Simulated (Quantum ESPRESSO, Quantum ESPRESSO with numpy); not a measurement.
# Calculated records

```xyz
8
Lattice="5.752 0.000 0.000 0.000 5.752 0.000 0.000 0.000 5.752" Properties=species:S:1:pos:R:3 pbc="T T T" subject="In3GaP4 (ordered alloy, x = 0.25, cubic ordering, run in its primitive cell, cell built by hand): band edges, effective masses and transport" method="DFT PBEsol, scalar-relativistic, plane waves, GBRV ultrasoft pseudopotentials" program="Quantum ESPRESSO 7.5 and Quantum ESPRESSO with numpy post-processing" settings_of_one_run="cutoff 45 Ry, 4×4×4 k-mesh, fixed occupations, SCF threshold 1.00e-11 Ry" cost="6 runs, 17 min in all on 4 MPI ranks of Arm Neoverse V2, shared host (the runs of this entry)" notes="The structure was built from a prototype and need not be the compound’s stable phase. The valence top is 3-fold degenerate, so holes have several branches whose masses depend on direction. Spin–orbit coupling, left out here, would split a branch off, which lowers the hole density of states and the p-type Seebeck coefficient. Semilocal functionals usually give gaps that are too small, and light masses that are too light along with them. Spin–orbit coupling is left out, which can shift and split bands of the heavier elements." gap="0.794 eV, direct" valence_band_maximum="Γ" conduction_band_minimum="Γ" electron_masses_m="0.0637, 0.0637, 0.0637" hole_masses_along_100_from_the_top_branch_down_m="0.483, 0.483, 0.0627" hole_masses_along_111_from_the_top_branch_down_m="1.15, 1.15, 0.0546" seebeck_coefficient_at_300_k_p_type_1e19_cm_minus3_x_y_z="366, 366, 366 µV/K"
Ga    0.000    0.000    0.000
In    0.000    2.876    2.876
In    2.876    0.000    2.876
In    2.876    2.876    0.000
P     1.375    1.375    1.375
P     1.375    4.377    4.377
P     4.377    1.375    4.377
P     4.377    4.377    1.375
```

[Launcher and loader lines and one remark on files are left out of these logs.]

[Logs are printed without paths, hosts, clocks, repeated set-up lines and the standing remarks that a program may print on its own settings, such as how far it seeks lower states.]

[Hosts, paths, dates, database ids (printed as entryN), source tags and the programs' standing remarks are cut or masked in the printed files.]
